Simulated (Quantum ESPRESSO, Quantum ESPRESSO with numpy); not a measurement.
Records of electronic-structure calculations.

```
! title: Mg2SO (invented, alpha-NaFeO2 type): polar coupling, polarons and model mobilities
! method: DFT PBE, scalar-relativistic, plane waves, GBRV ultrasoft pseudopotentials
! program: Quantum ESPRESSO 7.5 and Quantum ESPRESSO with numpy post-processing
! settings of one run: cutoff 45 Ry, 9×9×9 k-mesh, fixed occupations, acoustic sum rule “simple”, q direction (0, 0, 1)
! notes: The structure was built from a prototype and need not be the compound’s stable phase. The continuum model cannot tell whether a carrier traps itself on a few atoms, as holes do in many halides and oxides. Two models stand side by side: the polaron model dresses the carrier and counts polar modes alone, while the relaxation-time model keeps the bare mass and adds acoustic and impurity scattering, so their mobilities need not agree. Hellwarth’s formula also reads low where kT is well under the phonon energy, by about 3kT/2ħω. These are closed-form models on parabolic, isotropic bands, good for trends. They leave out intervalley, optical deformation and piezoelectric scattering, so where polar coupling is weak the mobilities can be several times too high, for holes up to ten times. Semilocal functionals usually give gaps that are too small, and light masses that are too light along with them. The structure was built on a prototype and is not known to exist; its stability against other structures was not tested.
! electron polaron: α = 1.29, binding 77.8 meV, Hellwarth mobility (polar modes) 99.4 cm²/Vs at 300 K
! hole polaron: α = 3.44, binding 215 meV, Hellwarth mobility (polar modes) 5.32 cm²/Vs at 300 K
! electron mobility, model, 300 K, 1e17 cm⁻³: 234 cm²/Vs
! electron hydrogenic level: 8.39 meV, effective-mass donor or acceptor, conductivity mass and static constant
! electron bohr radius: 41.4 Å
! hole hydrogenic level: 33.5 meV, effective-mass donor or acceptor, conductivity mass and static constant
! hole bohr radius: 10.4 Å
! Wannier exciton binding: 130, 6.71 meV, with eps_inf and with eps_static
CELL_PARAMETERS angstrom
1.68259 0.97144 5.54521
-1.68259 0.97144 5.54521
0.00000 -1.94289 5.54521
ATOMIC_POSITIONS crystal
O 0.00000 0.00000 0.00000
S 0.50000 0.50000 0.50000
Mg 0.26146 0.26146 0.26146
Mg 0.73854 0.73854 0.73854
```

Measured cost of this study's runs, whether or not they are used above (PBE, Mg2SO, 4 atoms, cutoff 45 Ry), on shared hosts:

| program | run | k-mesh | dense mesh | hardware | runs | wall time |
| --- | --- | --- | --- | --- | --- | --- |
| Quantum ESPRESSO's pw.x | SCF | 6×6×6 | – | 4 MPI ranks of Arm Neoverse V1 | 1 | 13 s |
| Quantum ESPRESSO's pw.x | cell relaxation | 9×9×9 | – | 4 MPI ranks of Arm Neoverse V1 | 1 | 5.5 min |
| Quantum ESPRESSO's pw.x | SCF | 9×9×9 | – | 4 MPI ranks of Arm Neoverse V1 | 1 | 41 s |
| Quantum ESPRESSO's pw.x | states at fixed density | 12×12×12 | 12×12×12 | 4 MPI ranks of Arm Neoverse V1 | 1 | 52 s |
| Quantum ESPRESSO's pw.x | bands at fixed density | – | – | 4 MPI ranks of Arm Neoverse V1 | 8 | 2.1 to 28 s each |
| Quantum ESPRESSO's pw.x | relaxation of atoms | 6×6×6 | – | 4 MPI ranks of Arm Neoverse V1 | 6 | 42 s to 2.8 min each |
| Quantum ESPRESSO's ph.x | phonons by linear response | 9×9×9 | – | 4 MPI ranks of Arm Neoverse V1 | 1 | 29 min |
| Quantum ESPRESSO's dynmat.x | zone-centre modes, IR and Raman | 9×9×9 | – | 1 thread of Arm Neoverse V1 | 3 | 0.46 s each |

Each time is that of one step. Some steps read the files of earlier runs, which need not all be listed here.

[Launcher and loader lines and one remark on files are left out of these logs.]

[Logs are printed without paths, hosts, clocks, repeated set-up lines and the standing remarks that a program may print on its own settings, such as how far it seeks lower states.]

[Hosts, paths, dates, database ids (printed as entryN), source tags and the programs' standing remarks are cut or masked in the printed files.]
